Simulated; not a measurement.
```
! title: ScPtC2: relaxing a made-up structure
! method: DFT, PBE, plane-wave PAW, files of the set soft_1, scalar-relativistic, no spin, cell and ions relaxed at zero pressure; PAW set soft_1
! program: unnamed code
! settings: cutoff 420 eV, 8×8×4 k-mesh, Fermi-Dirac occupations, smearing width 0.05 eV, PAW set soft 1
! cost: 1 run, 23 s in all on 4 threads of AMD EPYC 7R43, shared host (the runs of this entry)
! notes: Spin-orbit coupling is left out, which can matter for elements this heavy. The runs have no spin, and magnetism wasn’t tested.
! space group, relaxed: P4/nmm
! conventional cell: a = 3.676, b = 3.676, c = 7.420 Å; α = 90.0°, β = 90.0°, γ = 90.0°
! volume per atom: 12.53 Å³ (guess 11.08)
CELL_PARAMETERS angstrom
3.67563 0.00000 0.00000
0.00000 3.67563 0.00000
0.00000 0.00000 7.41984
ATOMIC_POSITIONS crystal
Pt 0.50000 0.50000 0.00000
Pt 0.00000 0.00000 0.00000
Sc 0.50000 0.00000 0.34740
Sc 0.00000 0.50000 0.65260
C 0.50000 0.00000 0.63706
C 0.00000 0.50000 0.36294
C 0.50000 0.00000 0.81917
C 0.00000 0.50000 0.18083
```

[Logs are printed without paths, hosts, clocks, repeated set-up lines and the standing remarks that a program may print on its own settings, such as how far it seeks lower states.]

[Hosts, paths, dates, database ids (printed as entryN), source tags and the programs' standing remarks are cut or masked in the printed files.]
